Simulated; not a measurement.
# From PBEsol to G0W0: MoTe2/MoTe2 (multilayer of trigonal-prismatic sheets)

How far does one-shot GW move the PBEsol gap of MoTe2/MoTe2 (multilayer of trigonal-prismatic sheets)?

Program: an electronic-structure code. Level of theory: PBEsol, then G0W0 on it, plane waves, PAW. Results are calculated unless marked as measured.

### 1. Set-up

The cell holds 6 atoms: 2 Mo and 4 Te. Cell: a = 3.550 Å, b = 3.550 Å, c = 48.300 Å, α = 90.0°, β = 90.0°, γ = 120.0°. Regions: layer 1 (MoTe2), 3 atoms (1 Mo and 2 Te); layer 2 (MoTe2), 3 atoms (1 Mo and 2 Te). Vacuum lies along c.

The start is a generated structure, not a measured one. At the settings of the band run the largest force is still 0.11 eV/Å. Spin-orbit coupling is left out unless a step names it. The default PAW set here is soft_2. Its files were made with PBE. The Coulomb interaction is cut off across the vacuum.

### 2. Relaxing the structure

A relaxation at this level of theory: leftover forces would pass straight into the levels.

This step: DFT, PBEsol-D3(BJ), plane waves, PAW.

input.yaml

```yaml
crystal:
  lattice:
    - [3.55, 0.0, 0.0]
    - [-1.775, 3.0743901834, 0.0]
    - [0.0, 0.0, 48.3]
  atoms:
    - { symbol: Mo, position: [0.3333333333, 0.6666666667, 0.4283643893] }
    - { symbol: Te, position: [0.6666666667, 0.3333333333, 0.4658385093] }
    - { symbol: Te, position: [0.6666666667, 0.3333333333, 0.3908902692] }
    - { symbol: Mo, position: [0.6666666667, 0.3333333333, 0.5716356107] }
    - { symbol: Te, position: [0.3333333333, 0.6666666667, 0.6091097308] }
    - { symbol: Te, position: [0.3333333333, 0.6666666667, 0.5341614907] }
  periodic: [true, true, false]
kpoints:
  mp_grid: { grid: [9, 9, 1] }
hamiltonian:
  xc: pbesol
  dispersion: d3bj
scf:
  occupations: { method: fermi_dirac, width: 0.02 }
relax:
  f_tol: 0.01
  max_steps: 100
  cell: {}
```

Launch:

```sh
$ dft run input.yaml --threads 3 --pin off --max-ram 92160MiB --backend cuda --events-out ev --progress --plain --runs-dir out --devices 1 --max-vram 13GiB
```

Numbers of over 12 decimals in the logs are rounded to 6 here.

What it wrote:

```text
GPUs: using 1 of 1 available (devices: 1).
Engine: dft, x86_64-unknown-linux-gnu
Pseudopotentials: kind: paw
Pseudopotential: Mo, paw, valence charge 14, recommended cutoff 420 eV (normal), Mo.paw
Pseudopotential: Te, paw, valence charge 16, recommended cutoff 420 eV (normal), Te.paw
Functional definition: PBEsol
  exchange = pbesol_x
  correlation = pbesol_c
device memory: the entry about to start is reckoned to put 4.8 GiB on a device that reports 42.1 GiB free (of which the cap on the GPU budget leaves the run 13.0 GiB)
GPU FFT provider: cuFFT
GPU libraries: cuBLAS 13.8.2, cuFFT 12.4.0, cuSOLVER 12.3.4
Crystal: 6 atoms, lattice volume = 527.150 Å³
Basis set: ecut = 420 eV, 10187 PW (Γ), exchange–correlation on 48×48×648 points (8 copies of the dense FFT grid, shifted against one another)
Bands: 56, of which v1, the nominal top of the filled ones, is band 46 counted from 1 (45 counted from 0)
Symmetry: 12 space group operations
Space group: P-3m1 (ITA 164), of the structure as read, at distance tolerance 8.1e-5 Å
k-points: 12 of 81
Non-local potential: Mo, projectors of the file, l = 0: 3, l = 1: 2, l = 2: 2, l = 3: 1
Non-local potential: Te, projectors of the file, l = 0: 2, l = 1: 2, l = 2: 2, l = 3: 2
PAW form: soft (Blöchl's): semilocal exchange-correlation on the pseudo side does not see the compensation charge
PAW frozen core: Mo, regenerated for the run's functional, and the local potential with it (the file was generated under x = pbe(κ = 0.804, μ = 0.219515), c = pbe(β = 0.066725))
PAW frozen core: Te, regenerated for the run's functional, and the local potential with it (the file was generated under x = pbe(κ = 0.804, μ = 0.219515), c = pbe(β = 0.066725))
PAW one-centre angular grid: Mo, 590 points (default); XC on 64 Gauss nodes
PAW one-centre angular grid: Te, 590 points (default); XC on 64 Gauss nodes
Initial density: superposition of atomic densities (neutral atoms: chi_scale 0, normalization atom), corrected by the library's trained network
Initial wavefunctions: pseudopotential atomic-orbital guess
GPU buffer pool allocated for 186624 grid points (all kernels)
GPU transforms: local potential and band sums: pruned to the plane-wave sphere, on 24×24×324
Functional: x = pbesol(κ = 0.804, μ = 0.123457), c = pbesol(β = 0.046)
SCF iter   1: F=—  HF=-37405.102136 eV  |F-HF|=—  |Δ(HF+E_count)|=         —  Δρ=3.05e-3  dr2=1.01e-1  ethr=1.77e-3  ⟨swp⟩=18.2  Hψ=4500  notcnv=0
preconditioner: auto → Resta (q_TF=auto, 2.040 Å⁻¹)  ε∞=2.8  [insulator: Δε(μ)=0.888 eV  Ē_g=7.239 eV  σ=0.020 eV  W_gap=1.00  n_scr=30 (ndim 8)  ℏωp=9.7 eV  f_vac=0.700  D(μ)=0.00/eV (n_scr^D=0)  ε∞_Penn≈2.8  vacuum switching on, ρ_ref=3.8e-3 e/Å³]
SCF iter   2: F=—  HF=-37405.112875 eV  |F-HF|=—  |Δ(HF+E_count)|=   1.07e-2  Δρ=2.30e-3  dr2=2.00e-1  ethr=1.09e-4  ⟨swp⟩=4.4  Hψ=1469  notcnv=0  defer=36
SCF iter   3: F=—  HF=-37405.098610 eV  |F-HF|=—  |Δ(HF+E_count)|=   1.43e-2  Δρ=1.13e-3  dr2=6.97e-3  ethr=1.09e-4  ⟨swp⟩=3.7  Hψ=1030  notcnv=0  defer=36
SCF iter   4: F=—  HF=-37405.100499 eV  |F-HF|=—  |Δ(HF+E_count)|=   1.89e-3  Δρ=2.97e-4  dr2=1.26e-3  ethr=7.57e-6  ⟨swp⟩=3.2  Hψ=1148  notcnv=0  defer=36
SCF iter   5: F=—  HF=-37405.100634 eV  |F-HF|=—  |Δ(HF+E_count)|=   1.35e-4  Δρ=1.95e-4  dr2=6.05e-4  ethr=1.37e-6  ⟨swp⟩=3.1  Hψ=995  notcnv=0  defer=36
SCF iter   6: F=—  HF=-37405.100276 eV  |F-HF|=—  |Δ(HF+E_count)|=   3.58e-4  Δρ=7.60e-5  dr2=8.46e-5  ethr=6.58e-7  ⟨swp⟩=2.1  Hψ=825  notcnv=0  defer=36
SCF iter   7: F=—  HF=-37405.101166 eV  |F-HF|=—  |Δ(HF+E_count)|=   8.91e-4  Δρ=2.64e-5  dr2=1.18e-5  ethr=9.20e-8  ⟨swp⟩=2.1  Hψ=924  notcnv=0  defer=36
SCF iter   8: F=—  HF=-37405.101168 eV  |F-HF|=—  |Δ(HF+E_count)|=   1.26e-6  Δρ=4.85e-6  dr2=2.43e-7  ethr=1.28e-8  ⟨swp⟩=3.1  Hψ=959  notcnv=0  defer=36
SCF iter   9: F=-37405.101168 eV  HF=-37405.101168 eV  |F-HF|=2.03e-8  |Δ(HF+E_count)|=   2.15e-7  Δρ=1.45e-6  dr2=1.55e-8  ethr=1.09e-10  ⟨swp⟩=7.2  Hψ=2940  notcnv=0
SCF 1 converged in 9 iterations: F = -37405.101168 eV  dr2 = 1.55e-8
  greatest PAW one-centre occupation: 0.999 electrons in one spin orbital (limit 2), on the Mo atom at site 3 (counted from 0), in its partial waves of l = 0
relax step   1: F+E_penalty+E_count = -37405.10116798 eV  Δ(F+E_penalty+E_count) = +0.000e0 eV  max|allowed force component| = 5.065e-1 eV/Å  Δτ_max = 0.0000 Å  P = -8.624 N/m  Ω = 527.150 Å³  fix = [c, alpha, beta]  reactions: c -0.000 N/m  (9 SCF iters, dr2 threshold 1.00e-7 eV, accepted)
[...]
relax step   2: F+E_penalty+E_count = -37405.19998503 eV  Δ(F+E_penalty+E_count) = -9.882e-2 eV  max|allowed force component| = 9.234e-1 eV/Å  Δτ_max = 0.1952 Å  P = +7.343 N/m  Ω = 480.819 Å³  energy of the carried Pulay correction = +2.538e-3 eV  fix = [c, alpha, beta]  reactions: c +0.000 N/m  (9 SCF iters, dr2 threshold 6.00e-7 eV, accepted)
[...]
relax step   3: F+E_penalty+E_count = -37405.26868815 eV  Δ(F+E_penalty+E_count) = -6.870e-2 eV  max|allowed force component| = 5.452e-1 eV/Å  Δτ_max = 0.1191 Å  P = -1.127 N/m  Ω = 496.355 Å³  energy of the carried Pulay correction = +1.661e-3 eV  fix = [c, alpha, beta]  reactions: c -0.000 N/m  (8 SCF iters, dr2 threshold 6.00e-7 eV, accepted)
[...]
relax step   4: F+E_penalty+E_count = -37405.31875253 eV  Δ(F+E_penalty+E_count) = -5.006e-2 eV  max|allowed force component| = 2.278e-2 eV/Å  Δτ_max = 0.1084 Å  P = +0.313 N/m  Ω = 493.628 Å³  energy of the carried Pulay correction = +1.813e-3 eV  fix = [c, alpha, beta]  reactions: c +0.000 N/m  (8 SCF iters, dr2 threshold 6.00e-7 eV, accepted)
[...]
relax step   5: F+E_penalty+E_count = -37405.31947927 eV  Δ(F+E_penalty+E_count) = -7.267e-4 eV  max|allowed force component| = 1.243e-2 eV/Å  Δτ_max = 0.0119 Å  P = -0.024 N/m  Ω = 494.986 Å³  energy of the carried Pulay correction = +1.737e-3 eV  fix = [c, alpha, beta]  reactions: c -0.000 N/m  (7 SCF iters, dr2 threshold 5.82e-8 eV, accepted)
[...]
relax step   6: F+E_penalty+E_count = -37405.31956440 eV  Δ(F+E_penalty+E_count) = -8.513e-5 eV  max|allowed force component| = 7.672e-3 eV/Å  Δτ_max = 0.0085 Å  P = -0.010 N/m  Ω = 494.634 Å³  energy of the carried Pulay correction = +1.757e-3 eV  fix = [c, alpha, beta]  reactions: c -0.000 N/m  (8 SCF iters, dr2 threshold 9.66e-9 eV, accepted)
[...]
relax step   7: F+E_penalty+E_count = -37405.31776442 eV  Δ(F+E_penalty+E_count) = +1.800e-3 eV  max|allowed force component| = 7.543e-3 eV/Å  Δτ_max = 0.0000 Å  P = -0.011 N/m  Ω = 494.634 Å³  fix = [c, alpha, beta]  reactions: c -0.000 N/m  stress off target by 1.09e-2 N/m on what of the cell is left free  SCF on the basis re-selected at this cell (its energy is not comparable with the rows above)  (8 SCF iters)
basis re-selected at this cell: Δ(F+E_penalty+E_count) = +1.800e-3 eV, ΔP = -0.001 N/m vs the last step (what re-selecting the basis moved, of the pressure what is left beyond the Pulay correction that the steps carried, after the strain that the cell walked since its last selection, with what the two solves' SCF thresholds leave and, on support functions, any second-order correction that the steps lacked; it is no m [...]
SCF converged after 8 iterations
Free energy (F): -37405.317764 eV
Harris-Foulkes:  -37405.317764 eV  (|F-HF|=4.66e-10)
Internal energy: -37405.317764 eV  (E = F + TS)
E sigma→0 (E₀):  -37405.317764 eV
Fermi energy:    -4.235187 eV
--- Per-component energies (eV) ---
  E_band       = -2725.485116
  E_kinetic    = 1615.984582
  E_local      = -590972.236468  (includes V_loc(G=0)·N_el)
  E_nonlocal   = -938.909365
  E_hartree    = 295131.802513
  E_xc         = -862.723458
  E_vxc        = -879.513677  (∫ρ·V_xc dr)
  E_paw        = -24628.893422  (= ΣΔE_a)
  E_vpaw       = -1814.413992  (= ΣTr[D̂ρ^β])
  E_aug_tail   = -0.000649  (compensation charges beyond the density's cutoff)
  E_ewald      = 283250.496258
  E_disp       = -2.755614  (pairwise vdW)
  E_core_change = 1.917859  (= ΣΔE_core)
  E_smearing   = -0.000000  (= −TS)
  E_closure    = 0.000000  (closes the sum)
  Σ components = -37405.317764   (vs F -37405.317764, Δ=0.00e0)
--- Forces (eV/Å), atoms counted from 1 ---
  atom   1  Mo     0.00000000     0.00000000     0.00182325
  atom   2  Te    -0.00000000     0.00000000    -0.00754343
  atom   3  Te    -0.00000000    -0.00000000     0.00683770
  atom   4  Mo    -0.00000000    -0.00000000    -0.00182325
  atom   5  Te     0.00000000     0.00000000    -0.00683770
  atom   6  Te     0.00000000     0.00000000     0.00754343
  max |Σ_I F_I| component: 6.94e-18 eV/Å
--- 2D stress c σ (N/m, compression-positive) ---
       -0.010858       0.000000      -0.000000
        0.000000      -0.010858       0.000000
       -0.000000       0.000000      -0.000000
  P = ½ c Tr σ = -0.0109 N/m
--- Band table (eV; the first three rows and the last of 12) ---
  k-point 0: bands = [... 42 lower, -5.6624, -5.6298, -5.6298, -4.5859, -1.6035 (-1.6035°), -1.6035 (-1.6035°), -1.4202 (-1.4202°), -1.4202 (-1.4202°), ... 6 higher]
  k-point 1: bands = [... 42 lower, -5.8119, -5.6153, -5.5906, -4.7122, -2.2116, -2.1399, -2.1059, -1.9997, ... 6 higher]
  k-point 2: bands = [... 42 lower, -5.8560, -5.8554, -5.7765, -5.4845, -3.2694, -3.0334, -2.6121, -2.5302, ... 6 higher]
  k-point 11: bands = [... 42 lower, -6.7034, -6.7034, -5.0416, -4.8118, -3.5490, -3.5490, -3.5220, -2.7947, ... 6 higher]
  ° read free of the cell's end (the report's vacuum.weakly_bound_levels)
--- Relaxed structure (6 steps of the walk, 6 accepted, 1 SCFs on fresh bases) ---
  F+E_penalty+E_count = -37405.31776442 eV   max|allowed force component| = 7.543e-3 eV/Å   (the final SCF, on the basis selected at the relaxed cell)
  cell:  # Å, volume = 494.6340 Å³
    - [3.438770, 0.0, 0]
    - [-1.719385, 2.978062, 0]
    - [0, 0, 48.3]
  atoms:
    - { symbol: Mo, position: [0.333333, 0.666667, 0.430930] }
    - { symbol: Te, position: [0.666667, 0.333333, 0.468584] }
    - { symbol: Te, position: [0.666667, 0.333333, 0.393357] }
    - { symbol: Mo, position: [0.666667, 0.333333, 0.569070] }
    - { symbol: Te, position: [0.333333, 0.666667, 0.606643] }
    - { symbol: Te, position: [0.333333, 0.666667, 0.531416] }
```

The job ended after 31 s (1 × NVIDIA H100 80GB HBM3 (shared by 6 runs) with 3 threads of AMD EPYC 7R13 (Zen 3), shared host; peak memory 1.1 GiB).

The steps of the relaxation:

| step | energy less that of the first step (eV) | largest force component (eV/Å) | volume (Å³) |
| --- | --- | --- | --- |
| 1 | 0.0000 | 0.5065 | 527.15 |
| 2 | -0.0988 | 0.9234 | 480.82 |
| 3 | -0.1675 | 0.5452 | 496.35 |
| 4 | -0.2176 | 0.0228 | 493.63 |
| 5 | -0.2183 | 0.0124 | 494.99 |
| 6 | -0.2184 | 0.0077 | 494.63 |
| 7* | -0.2166 | 0.0075 | 494.63 |

Relaxation steps marked * repeat the geometry before them on a plane-wave basis chosen anew for their cell, so energy and pressure can jump there.

Forces are held to the 12 operations that the run works with; a distortion that breaks them can't arise in this run.

| cell as run | before | after | change |
| --- | --- | --- | --- |
| a (Å) | 3.550 | 3.439 | -3.1 % |
| b (Å) | 3.550 | 3.439 | -3.1 % |

The atoms that moved most (Å, along periodic axes as changes of fractional coordinates times the final cell, across vacuum about the mean position):

| atom | dx | dy | dz | length |
| --- | --- | --- | --- | --- |
| Te6 | 0.000 | 0.000 | -0.133 | 0.133 |
| Te2 | 0.000 | 0.000 | 0.133 | 0.133 |
| Mo1 | 0.000 | 0.000 | 0.124 | 0.124 |
| Mo4 | 0.000 | 0.000 | -0.124 | 0.124 |
| Te3 | 0.000 | 0.000 | 0.119 | 0.119 |
| Te5 | 0.000 | 0.000 | -0.119 | 0.119 |

Final coordinates:

```xyz
6
Lattice="3.4388 0.0000 0.0000 -1.7194 2.9781 0.0000 0.0000 0.0000 48.3000" Properties=species:S:1:pos:R:3
Mo    0.0000    1.9854   20.8139
Te    1.7194    0.9927   22.6326
Te    1.7194    0.9927   18.9991
Mo    1.7194    0.9927   27.4861
Te    0.0000    1.9854   29.3009
Te    0.0000    1.9854   25.6674
```

### 3. The PBEsol band structure

The cheap functional maps the bands first; the places of the edges decide which points the dearer methods must see.

This step: DFT, PBEsol, plane waves, PAW.

The cell differs from the one that the last finished run ended in (c 48.300 → 43.800 Å).

input.yaml

```yaml
crystal:
  lattice:
    - [3.4387698212, 0.0, 0.0]
    - [-1.7193849106, 2.9780620229, 0.0]
    - [0.0, 0.0, 43.8]
  atoms:
    - { symbol: Mo, position: [0.3333333333, 0.6666666667, 0.4238334462] }
    - { symbol: Te, position: [0.6666666667, 0.3333333333, 0.4653560059] }
    - { symbol: Te, position: [0.6666666667, 0.3333333333, 0.3824001195] }
    - { symbol: Mo, position: [0.6666666667, 0.3333333333, 0.5761665538] }
    - { symbol: Te, position: [0.3333333333, 0.6666666667, 0.6175998805] }
    - { symbol: Te, position: [0.3333333333, 0.6666666667, 0.5346439941] }
  periodic: [true, true, false]
kpoints:
  mp_grid: { grid: [6, 6, 1] }
  band_path:
    path:
      - [0, 0, 0]
      - [0.5, 0, 0]
      - [0.3333333333333, 0.3333333333333, 0]
      - [0, 0, 0]
    npoints: 10
hamiltonian:
  xc: pbesol
scf:
  occupations: { method: fermi_dirac, width: 0.02 }
  n_extra_bands: 6
output:
  eigenvalues: true
  forces: true
  stress: true
  write_density: true
  write_potential: true
  elf: true
  volumetric_format: npy
```

What it wrote:

```text
[...]
GPUs: using 1 of 1 available (devices: 1).
[...]
GPU FFT provider: cuFFT
GPU libraries: cuBLAS 13.8.2, cuFFT 12.4.0, cuSOLVER 12.3.4
Crystal: 6 atoms, lattice volume = 448.550 Å³
Basis set: ecut = 420 eV, 8715 PW (Γ), exchange–correlation on 48×48×600 points (8 copies of the dense FFT grid, shifted against one another)
Bands: 52, of which v1, the nominal top of the filled ones, is band 46 counted from 1 (45 counted from 0)
Symmetry: 12 space group operations
[...]
k-points: 7 of 36
[...]
GPU buffer pool allocated for 172800 grid points (all kernels)
[...]
SCF iter   1: F=—  HF=-37402.564171 eV  |F-HF|=—  |Δ(HF+E_count)|=         —  Δρ=3.48e-3  dr2=1.16e-1  ethr=1.77e-3  ⟨swp⟩=15.6  Hψ=2254  notcnv=0
[...]
SCF iter   9: F=-37402.561578 eV  HF=-37402.561578 eV  |F-HF|=3.32e-8  |Δ(HF+E_count)|=   2.96e-7  Δρ=1.72e-6  dr2=3.06e-8  ethr=1.09e-10  ⟨swp⟩=24.3  Hψ=3767  notcnv=0
SCF 1 converged in 9 iterations: F = -37402.561578 eV  dr2 = 3.06e-8
[...]
NSCF: frozen V_eff on 31 k-points
WARN: The output density's exchange-correlation potential varies sharply where the density is thin. Do not read a vacuum level from v_tot or v_xc, or from such a field of the output density. On a cell that repeats whose density bears no net charge and no dipole along the vacuum's axis use v_es (v_loc + v_h of the components); under efield.dipole_correction with no amplitude use v_es + v_field, which holds any externa [...]
SCF converged after 9 iterations
Free energy (F): -37402.561578 eV
[...]
Internal energy: -37402.561578 eV  (E = F + TS)
E sigma→0 (E₀):  -37402.561578 eV
Fermi energy:    -4.227087 eV
[...]
--- Forces (eV/Å), atoms counted from 1 ---
  atom   1  Mo     0.00000000    -0.00000000    -0.08273944
  atom   2  Te    -0.00000000     0.00000000    -0.04817422
  atom   3  Te    -0.00000000     0.00000000    -0.11179825
  atom   4  Mo     0.00000000     0.00000000     0.08273944
  atom   5  Te     0.00000000    -0.00000000     0.11179825
  atom   6  Te     0.00000000    -0.00000000     0.04817422
  max |Σ_I F_I| component: 1.62e-17 eV/Å
--- 2D stress c σ (N/m, compression-positive) ---
        4.482791       0.000000       0.000000
        0.000000       4.482791       0.000000
        0.000000       0.000000       0.000000
  P = ½ c Tr σ = 4.4828 N/m
--- Band table (eV; the first three rows and the last of 7) ---
  k-point 0: bands = [... 42 lower, -5.6624, -5.6298, -5.6298, -4.5862, -1.6033 (-1.6033°), -1.6033 (-1.6033°), -1.4203, -1.4203, ... 2 higher]
  k-point 1: bands = [... 42 lower, -5.9248, -5.6853, -5.6583, -5.0466, -2.7788, -2.6605, -2.4692, -2.3274, ... 2 higher]
  k-point 2: bands = [... 42 lower, -6.0459, -5.8763, -5.4414, -5.3011, -3.4854, -3.1621, -3.0710, -2.8464, ... 2 higher]
  k-point 6: bands = [... 42 lower, -6.7033, -6.7033, -5.0393, -4.8095, -3.5489, -3.5489, -3.5218, -2.7946, ... 2 higher]
  ° read free of the cell's end (the report's vacuum.weakly_bound_levels)
```

The job ended after 18 s (1 × NVIDIA H100 80GB HBM3 (shared by 6 runs) with 3 threads; peak memory 1.1 GiB; 20 s of CPU time).

The column dr2 measures how far the density is from self-consistency, as an energy; F and HF (Harris–Foulkes) agree once it is small.

Numbers from this step:

* filled bands: 46
* gap: 0.6481 eV
* valence top at: Γ
* conduction bottom at: k = (0.200, 0.200, 0.000)
* least direct gap: 1.261 eV
* cell height: 43.8 Å
* thickness between outer atoms: 10.30 Å
* ionisation potential (top face): 4.586 eV
* electron affinity (top face): 3.938 eV

The gap is indirect, with the least direct gap 0.61 eV higher.

Electronic bands along the path, in eV, zero at the top of the highest nominally filled band:

| point | band 43 | band 44 | band 45 | band 46 | band 47 | band 48 | band 49 | band 50 |
| --- | --- | --- | --- | --- | --- | --- | --- | --- |
| Γ | -1.08 | -1.04 | -1.04 | 0.00 | 2.98 | 2.98 | 3.17 | 3.17 |
| halfway | -1.27 | -1.20 | -1.13 | -1.08 | 1.17 | 1.46 | 1.89 | 2.00 |
| M | -1.18 | -1.16 | -0.56 | -0.27 | 1.34 | 1.38 | 1.48 | 1.77 |
| halfway | -2.21 | -1.93 | -0.61 | -0.39 | 1.24 | 1.36 | 1.67 | 1.92 |
| K | -2.12 | -2.12 | -0.45 | -0.22 | 1.04 | 1.04 | 1.06 | 1.79 |
| halfway | -1.21 | -1.16 | -0.90 | -0.74 | 0.75 | 1.23 | 1.60 | 1.70 |
| Γ | -1.08 | -1.04 | -1.04 | 0.00 | 2.98 | 2.98 | 3.17 | 3.17 |

Electrostatic potential energy in the ca plane at fractional y = 0.333, with atoms of Te and Mo within 0.2 Å of it. With pseudopotentials it is smooth inside the atoms' cores, unlike the true potential.

Values in eV, 5 rows by 16 columns, each cell a mean:
```
  0   0   0   0   0  -1 -14 -15  -8  -7 -15 -15  -3  -4  -8 -27
  0   0   0   0   0  -2  -9   5 -12  -9   0  -7  -3  -2 -12 -31
  0   0   0   0   0  -1 -14 -14  -9  -7 -15 -15  -3  -4  -8 -27
  0   0   0   0   0  -1  -4  -7  -9 -10  -7  -5  -2 -12 -10  -6
  0   0   0   0   0  -1  -3  -6  -9 -11  -6  -4  -2 -12 -11  -5
```
Columns run along c (16.0 Å, from fractional 0.22 to 0.59 of the cell; values clipped at the 3rd and 97th percentile), rows up along a (3.4 Å). Atoms in or near the plane, at fractional coordinates: Te at (0.47, 0.67), Te at (0.38, 0.67), Mo at (0.58, 0.67).

ELF in the ca plane at fractional y = 0.333, with atoms of Te and Mo within 0.2 Å of it. It is the smooth field of the valence electrons, not physical close to the nuclei.

Ten even steps from '0' (0.00) to '9' (0.85), each cell a mean:
```
00000000000002478865566422465556741245664345
00000000000024799741145523553125772012433688
00000000000136899620024423441002783001223764
00000000000025899730025523542003772012323776
00000000000013689764356422564346761124543477
00000000000001257766665322366666621366665322
00000000000000011334442222224443212676566432
00000000000000000123331133123321103676556543
00000000000000124565664222246655412566666322
```
Columns run along c (16.0 Å, from fractional 0.22 to 0.59 of the cell), rows up along a (3.4 Å). Atoms in or near the plane, at fractional coordinates: Te at (0.47, 0.67), Te at (0.38, 0.67), Mo at (0.58, 0.67).

(Part 1 of 2 ends here.)

[Paths, hosts, dates, memory and timing lines, banners, echoed tables and standing remarks are left out of the program output.]

[Logs are printed without paths, hosts, clocks, repeated set-up lines and the standing remarks that a program may print on its own settings, such as how far it seeks lower states.]

[Runs of the session that timed out or met a known fault of the program may be left out.]

[Cells called generated may have been cut or substituted from an entry of the Crystallography Open Database or the Materials Project.]

[Hosts, paths, dates, database ids (printed as entryN), source tags and the programs' standing remarks are cut or masked in the printed files.]
